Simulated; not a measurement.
# Br on Fe(110): change of the work function, part 3 of 5

How does Br on the shortbridge site change the work function of Fe(110) as the layer fills?

Plane-wave DFT, PBE, built-in PAW.

So far, work function, upper face (eV): step 2 (the clean slab) 4.73.

**3. Adsorbate added, k-mesh 7×7×1, coverage 0.25 ML (continued)**

Electrostatic potential energy in the ca plane at fractional y = 0.245, with atoms of Fe and Br within 0.2 Å of it. With pseudopotentials it is smooth inside the atoms' cores, unlike the true potential.

Ten even steps from '0' (-53 eV) to '9' (7 eV), each cell a mean:
```
99889998778998899987888300048999999999999999
99999974236899999853368732489999999999999999
99999951004899999610038888899999999999999999
99999951004899999610038999999999999999999999
99999974236999999742368999999999999999999999
99889998788999899987789999999999999999999999
99889998889998899988899999999999999999999999
99989986558999899864579999999999999999999999
99999962015899999620148999999999999999999999
99999851003899999510038999999999999999999999
99999962015899999731158865689999999999999999
99999986568999999876688500169999999999999999
99889999889998899998888200038999999999999999
```
Columns run along c (16.0 Å, from fractional 0.31 to 0.91 of the cell; values clipped at the 3rd and 97th percentile), rows up along a (5.0 Å). Atoms in or near the plane, at fractional coordinates: Fe at (0.42, 0.25), Fe at (0.57, 0.26), Fe at (0.42, 0.75), Fe at (0.57, 0.74), Br at (0.65, 0.00).

ELF in the ca plane at fractional y = 0.245, with atoms of Fe and Br within 0.2 Å of it. It is the smooth field of the valence electrons, not physical close to the nuclei.

Ten even steps from '0' (0.00) to '9' (0.88), each cell a mean:
```
33223322222332233322127831499731000000000000
43223323542232233235424898998531000000000000
44334226973233333268742689986410000000000000
44334226873233343269741246653200000000000000
43333323542233333235421111211000000000000000
33333332222333234322222100000000000000000000
33323432223432234422232100000000000000000000
33223322322332233223321110000000000000000000
43333325763233333257631134432100000000000000
44334226984233343269841478875310000000000000
44333325762233333246523899997520000000000000
33333322322333233222216964799631000000000000
33323432223433233332237710299731000000000000
```
Columns run along c (16.0 Å, from fractional 0.31 to 0.91 of the cell), rows up along a (5.0 Å). Atoms in or near the plane, at fractional coordinates: Fe at (0.42, 0.25), Fe at (0.57, 0.26), Fe at (0.42, 0.75), Fe at (0.57, 0.74), Br at (0.65, 0.00).

The relaxation took 5 steps and lowered the energy by 0.19 eV; the largest force on the free atoms ends at 0.0091 eV/Å.

By hand: a sheet of dipoles makes a step −p/(ε₀A) in the electron's potential. With e/ε₀ = 180.95 V·Å, p = 0.01201 e·Å and A = 23.30 Å², that is −180.95 × (0.01201) / 23.30 = -0.093 eV, and the two vacuum levels of the run differ by -0.093 eV.

The covered face has 4.64 eV, -0.09 eV against the clean one; the bare back face has moved by -0.02 eV, a measure of how thin the slab is.

**4. Adsorbate added, k-mesh 7×7×1, coverage 0.5 ML**

System of this step: Br/Fe(110). The cell holds 18 atoms: 16 Fe and 2 Br. Its edges and angles: a = 4.971 Å, b = 4.971 Å, c = 26.338 Å, α = 90.0°, β = 90.0°, γ = 70.5°. Vacuum lies along c.

Another coverage, to see how the dipoles act on each other as their distance changes.

Contents of input.yaml:

```yaml
crystal:
  lattice:
    - [4.058792924, -2.87, 0.0]
    - [4.058792924, 2.87, 0.0]
    - [0.0, 0.0, 26.3381205933]
  atoms:
    - { symbol: Fe, position: [0.0, 0.0, 0.3417100308], spin: 2.66 }
    - { symbol: Fe, position: [0.25, 0.25, 0.4187617116], spin: 2.4 }
    - { symbol: Fe, position: [0.0, 0.0, 0.4949189866], spin: 2.36 }
    - { symbol: Fe, position: [0.25, 0.25, 0.5695972221], spin: 2.61 }
    - { symbol: Fe, position: [0.0, 0.5, 0.3417100308], spin: 2.66 }
    - { symbol: Fe, position: [0.25, 0.75, 0.4187617116], spin: 2.4 }
    - { symbol: Fe, position: [0.0, 0.5, 0.4949189866], spin: 2.36 }
    - { symbol: Fe, position: [0.25, 0.75, 0.5695972221], spin: 2.61 }
    - { symbol: Fe, position: [0.5, 0.0, 0.3417100308], spin: 2.66 }
    - { symbol: Fe, position: [0.75, 0.25, 0.4187617116], spin: 2.4 }
    - { symbol: Fe, position: [0.5, 0.0, 0.4949189866], spin: 2.36 }
    - { symbol: Fe, position: [0.75, 0.25, 0.5695972221], spin: 2.61 }
    - { symbol: Fe, position: [0.5, 0.5, 0.3417100308], spin: 2.66 }
    - { symbol: Fe, position: [0.75, 0.75, 0.4187617116], spin: 2.4 }
    - { symbol: Fe, position: [0.5, 0.5, 0.4949189866], spin: 2.36 }
    - { symbol: Fe, position: [0.75, 0.75, 0.5695972221], spin: 2.61 }
    - { symbol: Br, position: [0.0, 0.25, 0.6582899692] }
    - { symbol: Br, position: [0.5, 0.75, 0.6582899692] }
magnetization:
  spin_polarized: true
kpoints:
  mp_grid: { grid: [7, 7, 1] }
hamiltonian:
  xc: pbe
scf:
  occupations: { method: fermi_dirac, width: 0.1 }
  convergence: { dr2_threshold: 1.0e-08 }
efield:
  axis: 3
  dipole_correction: true
  ramp_position: 0.97
  ramp_width: 0.06
relax:
  f_tol: 0.02
  max_steps: 60
  constraints: [{ sites: [0, 1, 4, 5, 8, 9, 12, 13] }]
output:
  bader: true
  dos: { projected: true, e_range: [-8, 4] }
  write_potential: true
  write_density: true
  volumetric_format: npy
```

The run is started by

```console
> dft run input.yaml --threads 4 --pin off --max-ram 12288MiB --backend cpu --events-out ev --progress --plain --runs-dir out
```

Numbers of over 12 decimals in the logs are rounded to 6 here.

What it wrote:

```text
[...]
Crystal: 18 atoms, lattice volume = 613.612 Å³
Basis set: ecut = 420 eV, 12017 PW (Γ), exchange–correlation on 72×72×360 points (8 copies of the dense FFT grid, shifted against one another)
Bands: 187, of which v1, the nominal top of the filled ones, is band 135 counted from 1 (134 counted from 0)
Symmetry: 4 space group operations
k-points: 25 of 49
[...]
Starting moments: Σ|m| = 40.12 μB on 16 of 18 sites
[...]
SCF iter   1: F=—  HF=-77246.432497 eV  |F-HF|=—  |Δ(HF+E_count)|=         —  Δρ=3.94e-2 (↑1.46e-2 ↓3.94e-2)  dr2=8.11e1  dr2_m=1.88e0  M=39.042 μB ∫|m|=39.429 μB  β_m=1.00  ethr=3.10e-3  p=-0.000 e·Å  D=-3.38e-7 V/Å  ΔV_dip=0.00 eV  dr2_dipole=1.16e1  V_vac-E_F(+/−)=7.27/7.27 eV  ⟨swp⟩=10.6  Hψ=50444  notcnv=0  defer=496
[...]
SCF iter  18: F=-77249.347041 eV  HF=-77249.347041 eV  |F-HF|=2.82e-9  |Δ(HF+E_count)|=   2.41e-8  Δρ=5.65e-7 (↑5.65e-7 ↓5.43e-7)  dr2=7.52e-9  dr2_m=6.96e-10  M=40.213 μB ∫|m|=41.846 μB  ethr=1.92e-12  p=-0.014 e·Å  D=-4.16e-3 V/Å  ΔV_dip=0.11 eV  dr2_dipole=7.04e-10  V_vac-E_F(+/−)=4.84/4.73 eV  ⟨swp⟩=16.1  Hψ=75740  notcnv=0
SCF 1 converged in 18 iterations: F = -77249.347041 eV  dr2 = 7.52e-9
[...]
relax step   1: F+E_penalty+E_count = -77249.34704078 eV  Δ(F+E_penalty+E_count) = +0.000e0 eV  max|allowed force component| = 5.787e-1 eV/Å  Δτ_max = 0.0000 Å  (18 SCF iters, accepted)
[...]
SCF iter  14: F=-77249.453029 eV  HF=-77249.453029 eV  |F-HF|=4.35e-9  |Δ(HF+E_count)|=  1.16e-10  Δρ=2.70e-7 (↑1.20e-7 ↓2.70e-7)  dr2=3.80e-9  dr2_m=6.07e-11  M=40.192 μB ∫|m|=41.805 μB  ethr=3.70e-12  p=0.009 e·Å  D=2.78e-3 V/Å  ΔV_dip=-0.07 eV  dr2_dipole=1.18e-9  V_vac-E_F(+/−)=4.65/4.73 eV  ⟨swp⟩=14.0  Hψ=60384  notcnv=0
SCF 2 converged in 14 iterations: F = -77249.453029 eV  dr2 = 3.80e-9
[...]
relax step   2: F+E_penalty+E_count = -77249.45302891 eV  Δ(F+E_penalty+E_count) = -1.060e-1 eV  max|allowed force component| = 2.104e-1 eV/Å  Δτ_max = 0.1174 Å  (14 SCF iters, accepted)
SCF iter   1: F=—  HF=-77249.469257 eV  |F-HF|=—  |Δ(HF+E_count)|=         —  Δρ=1.04e-3 (↑9.02e-4 ↓1.04e-3)  dr2=2.95e-2  dr2_m=2.91e-3  M=40.171 μB ∫|m|=41.789 μB  β_m=1.00  ethr=8.01e-5  p=0.009 e·Å  D=2.78e-3 V/Å  ΔV_dip=-0.07 eV  dr2_dipole=1.21e-2  V_vac-E_F(+/−)=4.64/4.72 eV  ⟨swp⟩=3.0  Hψ=21354  notcnv=0  defer=1008
[...]
SCF iter  15: F=-77249.467660 eV  HF=-77249.467660 eV  |F-HF|=6.02e-9  |Δ(HF+E_count)|=  2.91e-10  Δρ=3.78e-7 (↑1.56e-7 ↓3.78e-7)  dr2=5.42e-9  dr2_m=1.12e-10  M=40.208 μB ∫|m|=41.818 μB  ethr=1.00e-12  p=0.021 e·Å  D=6.08e-3 V/Å  ΔV_dip=-0.16 eV  dr2_dipole=9.92e-10  V_vac-E_F(+/−)=4.57/4.73 eV  ⟨swp⟩=12.9  Hψ=53707  notcnv=0
SCF 3 converged in 15 iterations: F = -77249.467660 eV  dr2 = 5.42e-9
relax step   3: F+E_penalty+E_count = -77249.46765984 eV  Δ(F+E_penalty+E_count) = -1.463e-2 eV  max|allowed force component| = 8.190e-2 eV/Å  Δτ_max = 0.0523 Å  (15 SCF iters, accepted)
[...]
relax step   4: F+E_penalty+E_count = -77249.46710623 eV  Δ(F+E_penalty+E_count) = +5.536e-4 eV  max|allowed force component| = 9.566e-2 eV/Å  Δτ_max = 0.0178 Å  (13 SCF iters, rejected (line search))
SCF iter   1: F=—  HF=-77249.468945 eV  |F-HF|=—  |Δ(HF+E_count)|=         —  Δρ=8.99e-4 (↑4.78e-4 ↓8.99e-4)  dr2=5.70e-3  dr2_m=1.92e-3  M=40.255 μB ∫|m|=41.871 μB  β_m=1.00  ethr=2.08e-5  p=0.019 e·Å  D=5.58e-3 V/Å  ΔV_dip=-0.15 eV  dr2_dipole=3.79e-4  V_vac-E_F(+/−)=4.58/4.73 eV  ⟨swp⟩=2.5  Hψ=16277  notcnv=0  defer=989
[...]
SCF iter  11: F=-77249.469082 eV  HF=-77249.469082 eV  |F-HF|=7.86e-9  |Δ(HF+E_count)|=   3.81e-9  Δρ=4.33e-7 (↑4.21e-7 ↓4.33e-7)  dr2=9.08e-9  dr2_m=8.10e-11  M=40.238 μB ∫|m|=41.851 μB  ethr=1.85e-12  p=0.019 e·Å  D=5.61e-3 V/Å  ΔV_dip=-0.15 eV  dr2_dipole=2.10e-9  V_vac-E_F(+/−)=4.58/4.73 eV  ⟨swp⟩=11.0  Hψ=62890  notcnv=0
SCF 5 converged in 11 iterations: F = -77249.469082 eV  dr2 = 9.08e-9
relax step   5: F+E_penalty+E_count = -77249.46908195 eV  Δ(F+E_penalty+E_count) = -1.422e-3 eV  max|allowed force component| = 3.025e-3 eV/Å  Δτ_max = 0.0089 Å  (11 SCF iters, accepted)
[...]
SCF converged after 11 iterations
Magnetization: 40.2383 μB (155.1191 up, 114.8809 down)
Absolute magnetization: 41.8516 μB (∫|ρ↑−ρ↓|, with the PAW one-centre terms)
[...]
Per-site moments (μB) at R_I (Å): [(2.656079, 1.025266), (2.418009, 1.016737), (2.350326, 1.008286), (2.595990, 1.008286), (2.656079, 1.025266), (2.418009, 1.016737), (2.350326, 1.008286), (2.595990, 1.008286), (2.656079, 1.025266), (2.418009, 1.016737), (2.350326, 1.008286), (2.595990, 1.008286), (2.656079, 1.025266), (2.418009, 1.016737), (2.350326, 1.008286), (2.595990, 1.008286), (0.047180, 1.030414), (0.047180, 1.030414)]
Free energy (F): -77249.469082 eV
[...]
Internal energy: -77248.830200 eV  (E = F + TS)
E sigma→0 (E₀):  -77249.149641 eV
Entropy (-TS):   -0.638882 eV (-35.493 meV/atom)
Fermi energy:    3.223004 eV
Dipole field:    D = 0.005571 V/Å  (p = 0.018893 e·Å, saw-weighted, corrected)
Work function:   Φ+ = 4.5805 eV   Φ− = 4.7272 eV
[...]
--- Forces (eV/Å), atoms counted from 1 ---
  atom   1  Fe    -0.00231580     0.00080331     0.26799302
  atom   2  Fe    -0.01169962     0.00602629    -0.26909941
  atom   3  Fe     0.00062592     0.00008239     0.00008854
  atom   4  Fe     0.00302480     0.00075678     0.00054736
  atom   5  Fe     0.00231580    -0.00080331     0.26799302
  atom   6  Fe     0.01169962    -0.00602629    -0.26909941
  atom   7  Fe    -0.00062592    -0.00008239     0.00008854
  atom   8  Fe    -0.00302480    -0.00075678     0.00054736
  atom   9  Fe     0.00231580    -0.00080331     0.26799302
  atom  10  Fe     0.01169962    -0.00602629    -0.26909941
  atom  11  Fe    -0.00062592    -0.00008239     0.00008854
  atom  12  Fe    -0.00302480    -0.00075678     0.00054736
  atom  13  Fe    -0.00231580     0.00080331     0.26799302
  atom  14  Fe    -0.01169962     0.00602629    -0.26909941
  atom  15  Fe     0.00062592     0.00008239     0.00008854
  atom  16  Fe     0.00302480     0.00075678     0.00054736
  atom  17  Br     0.00000000     0.00000000     0.00096949
  atom  18  Br     0.00000000     0.00000000     0.00096949
  max |Σ_I F_I| component: 5.71e-5 eV/Å
--- Band table (eV; the first three rows and the last of 50) ---
  k-point 0 ↑: bands = [... 131 lower, 2.1080, 2.1183, 2.1336, 2.1499, 2.2027, 2.2356, 2.2370, 2.3825, ... 48 higher]
  k-point 1 ↑: bands = [... 131 lower, 2.0880, 2.1157, 2.1444, 2.1503, 2.1626, 2.2009, 2.2209, 2.2521, ... 48 higher]
  k-point 2 ↑: bands = [... 131 lower, 2.0451, 2.0714, 2.1015, 2.1329, 2.1445, 2.1637, 2.1645, 2.2077, ... 48 higher]
  k-point 24 ↓: bands = [... 131 lower, 4.5997, 4.6389, 4.6881, 4.6923, 4.7529, 4.7950, 4.8292, 4.8920, ... 48 higher]
--- Relaxed structure (5 steps of the walk, 4 accepted, 0 SCFs on fresh bases) ---
  F+E_penalty+E_count = -77249.46908195 eV   max|allowed force component| = 3.025e-3 eV/Å
  atoms:
    - { symbol: Fe, position: [0.0, 0.0, 0.341710] }
    - { symbol: Fe, position: [0.25, 0.25, 0.418762] }
    - { symbol: Fe, position: [0.000156748, -0.00102284, 0.494942] }
    - { symbol: Fe, position: [0.251124, 0.253525, 0.570165] }
    - { symbol: Fe, position: [5.551115123125783e-17, 0.500000, 0.341710] }
    - { symbol: Fe, position: [0.250000, 0.750000, 0.418762] }
    - { symbol: Fe, position: [-0.000156748, 0.501023, 0.494942] }
    - { symbol: Fe, position: [0.248876, 0.746475, 0.570165] }
    - { symbol: Fe, position: [0.500000, 5.551115123125783e-17, 0.341710] }
    - { symbol: Fe, position: [0.750000, 0.250000, 0.418762] }
    - { symbol: Fe, position: [0.499843, 0.00102284, 0.494942] }
    - { symbol: Fe, position: [0.748876, 0.246475, 0.570165] }
    - { symbol: Fe, position: [0.5, 0.5, 0.341710] }
    - { symbol: Fe, position: [0.75, 0.75, 0.418762] }
    - { symbol: Fe, position: [0.500157, 0.498977, 0.494942] }
    - { symbol: Fe, position: [0.751124, 0.753525, 0.570165] }
    - { symbol: Br, position: [2.7755575615628914e-17, 0.250000, 0.652185] }
    - { symbol: Br, position: [0.500000, 0.750000, 0.652185] }
--- Bader charges: 18 sites ---
  site symbol  charge [e]  shift [e]    m [muB]
     0     Fe     -0.0191     0.0001     2.6995
     1     Fe      0.0192     0.0001     2.3679
     2     Fe      0.0151     0.0000     2.3088
     3     Fe      0.1683     0.0007     2.6315
     4     Fe     -0.0191     0.0001     2.6995
     5     Fe      0.0192     0.0001     2.3679
     6     Fe      0.0152     0.0000     2.3088
     7     Fe      0.1683     0.0007     2.6315
     8     Fe     -0.0191     0.0001     2.6995
     9     Fe      0.0192     0.0001     2.3679
    10     Fe      0.0152     0.0000     2.3088
    11     Fe      0.1683     0.0007     2.6315
    12     Fe     -0.0191     0.0001     2.6995
    13     Fe      0.0192     0.0001     2.3679
    14     Fe      0.0152     0.0000     2.3088
    15     Fe      0.1683     0.0007     2.6315
    16     Br     -0.3670     0.0015     0.1035
    17     Br     -0.3670     0.0015     0.1035
  estimated error of the sums over rays = 5.4e-4 e
```

It took 30 min on 4 threads of Arm Neoverse V1, shared host; peak memory 5.9 GiB; 1.9 h of CPU time.

Relaxation path:

| step | energy less that of the first step (eV) | largest force component (eV/Å) |
| --- | --- | --- |
| 1 | 0.0000 | 0.5787 |
| 2 | -0.1060 | 0.2104 |
| 3 | -0.1206 | 0.0819 |
| 4 | -0.1201 | 0.0957 |
| 5 | -0.1220 | 0.0030 |

Relaxation step 4 was tried and not accepted.

Forces are held to the 4 operations that the run works with; a distortion that breaks them can't arise in this run.

The atoms that moved most (Å):

| atom | dx | dy | dz | length |
| --- | --- | --- | --- | --- |
| Br18 | 0.000 | 0.000 | -0.161 | 0.161 |
| Br17 | 0.000 | 0.000 | -0.161 | 0.161 |
| Fe8 | -0.019 | -0.007 | 0.015 | 0.025 |
| Fe12 | -0.019 | -0.007 | 0.015 | 0.025 |
| Fe4 | 0.019 | 0.007 | 0.015 | 0.025 |
| Fe16 | 0.019 | 0.007 | 0.015 | 0.025 |

The relaxed structure:

```
Fe Br
1.0
     4.05879   -2.87000    0.00000
     4.05879    2.87000    0.00000
     0.00000    0.00000   26.33812
Fe Br
16 2
Direct
  0.00000 0.00000 0.34171
  0.25000 0.25000 0.41876
  0.00016 0.99898 0.49494
  0.25112 0.25352 0.57017
  0.00000 0.50000 0.34171
  0.25000 0.75000 0.41876
  0.99984 0.50102 0.49494
  0.24888 0.74648 0.57017
  0.50000 0.00000 0.34171
  0.75000 0.25000 0.41876
  0.49984 0.00102 0.49494
  0.74888 0.24648 0.57017
  0.50000 0.50000 0.34171
  0.75000 0.75000 0.41876
  0.50016 0.49898 0.49494
  0.75112 0.75352 0.57017
  0.00000 0.25000 0.65218
  0.50000 0.75000 0.65218
```

Numbers from this step:

```yaml
energy_at_zero_smearing: -77249.1496 eV
total_moment: 40.24 μB
work_function_upper_face: 4.580 eV
work_function_lower_face: 4.727 eV
dipole_along_the_normal: 0.01889 e·Å
step_between_the_vacuum_levels: -0.1467 eV
```

The density of states has structure finer than the step of the table below, so its rows give means over 0.5 eV, whole bins alone (the curve runs from -8 to 1.98 eV). Peaks (eV: height): total -3.16: 40.0, -2.59: 36.9, -1.44: 48.0, -1.14: 64.3, -0.99: 54.4, 1.74: 38.4, 1.83: 34.1; up -3.34: 24.9, -3.22: 30.5, -3.16: 33.5, -2.59: 23.9, -2.38: 22.4, -1.08: 40.0, -0.96: 36.9; down -1.44: 19.5, -1.14: 26.0, -0.75: 22.7, -0.42: 20.8, 1.65: 29.3, 1.74: 35.2, 1.83: 31.4.

The density of states by energy, zero at the Fermi level; means over each step; values in states/eV a cell:

| energy (eV) | total | up | down |
| --- | --- | --- | --- |
| -7.5 | 0.960 | 0.487 | 0.472 |
| -7.0 | 1.33 | 0.830 | 0.497 |
| -6.5 | 3.29 | 1.86 | 1.43 |
| -6.0 | 3.91 | 2.01 | 1.91 |
| -5.5 | 4.91 | 2.94 | 1.97 |
| -5.0 | 7.52 | 5.12 | 2.41 |
| -4.5 | 14.2 | 10.2 | 4.03 |
| -4.0 | 17.6 | 14.1 | 3.53 |
| -3.5 | 17.6 | 12.9 | 4.71 |
| -3.0 | 28.2 | 22.1 | 6.01 |
| -2.5 | 28.7 | 19.4 | 9.30 |
| -2.0 | 20.8 | 13.5 | 7.32 |
| -1.5 | 35.9 | 22.9 | 13.0 |
| -1.0 | 50.3 | 31.4 | 18.9 |
| -0.5 | 29.0 | 13.0 | 16.0 |
| 0.0 | 19.8 | 8.28 | 11.5 |
| 0.5 | 11.2 | 3.19 | 7.97 |
| 1.0 | 16.3 | 2.70 | 13.6 |
| 1.5 | 26.5 | 2.75 | 23.8 |

Projected DOS per atom over height of the atomic layer and energy from the Fermi level. Layers: Fe4 Fe4 Fe4 Fe4 Br2 from below.

Ten even steps from '0' (0.01 states/eV) to '9' (3.37 states/eV), each cell a mean:
```
55550
43340
22120
21121
33331
55541
89961
77771
42241
53441
44441
44432
22223
23223
11214
00013
00002
00002
00002
00000
00000
00000
```
Columns: height of the atomic layer (Å) from 9 to 17.2; rows upwards: energy from the Fermi level (eV) from -7.96 to 1.95.

Projected DOS per atom, spin up over height of the atomic layer and energy from the Fermi level. Layers: Fe4 Fe4 Fe4 Fe4 Br2 from below.

Ten even steps from '_' (0.01 states/eV) to '@' (2.23 states/eV), each cell a mean:
```
__________
__________
__________
__________
..::--....
::====::..
**@@@@++..
%%**++%%..
++::::++..
**----==..
**==++++..
++++++==..
::::::--::
::==----::
..::::::::
______..--
________::
________..
________..
__________
__________
__________
```
Columns: height of the atomic layer (Å) from 9 to 17.2; rows upwards: energy from the Fermi level (eV) from -7.96 to 1.95.

Projected DOS per atom, spin down over height of the atomic layer and energy from the Fermi level. Layers: Fe4 Fe4 Fe4 Fe4 Br2 from below.

Ten even steps from '0' (0.00 states/eV) to '9' (1.83 states/eV), each cell a mean:
```
99990
66670
43240
21130
42141
74441
66550
35640
12210
23320
12221
11113
01103
00004
00004
00002
00002
00002
00001
00000
00000
00000
```
Columns: height of the atomic layer (Å) from 9 to 17.2; rows upwards: energy from the Fermi level (eV) from -7.96 to 1.95.

Site moment by atom:

| atom | site moment (μB) |
| --- | --- |
| Fe1 | 2.66 |
| Fe2 | 2.42 |
| Fe3 | 2.35 |
| Fe4 | 2.60 |
| Fe5 | 2.66 |
| Fe6 | 2.42 |
| Fe7 | 2.35 |
| Fe8 | 2.60 |
| Fe9 | 2.66 |
| Fe10 | 2.42 |
| Fe11 | 2.35 |
| Fe12 | 2.60 |
| Fe13 | 2.66 |
| Fe14 | 2.42 |
| Fe15 | 2.35 |
| Fe16 | 2.60 |
| Br17 | 0.05 |
| Br18 | 0.05 |

The relaxation took 5 steps and lowered the energy by 0.12 eV; the largest force on the free atoms ends at 0.0030 eV/Å.

The covered face has 4.58 eV, -0.15 eV against the clean one; the bare back face has moved by -0.02 eV, a measure of how thin the slab is.

(Part 3 of 5 ends here.)

[Logs are printed without paths, hosts, clocks, repeated set-up lines and the standing remarks that a program may print on its own settings, such as how far it seeks lower states.]

[Hosts, paths, dates, database ids (printed as entryN), source tags and the programs' standing remarks are cut or masked in the printed files.]

[Maps of the electrostatic potential energy from the program leave out the sawtooth potential of an applied field or a dipole correction, so their vacuum need not be flat; planar profiles and work functions include it.]
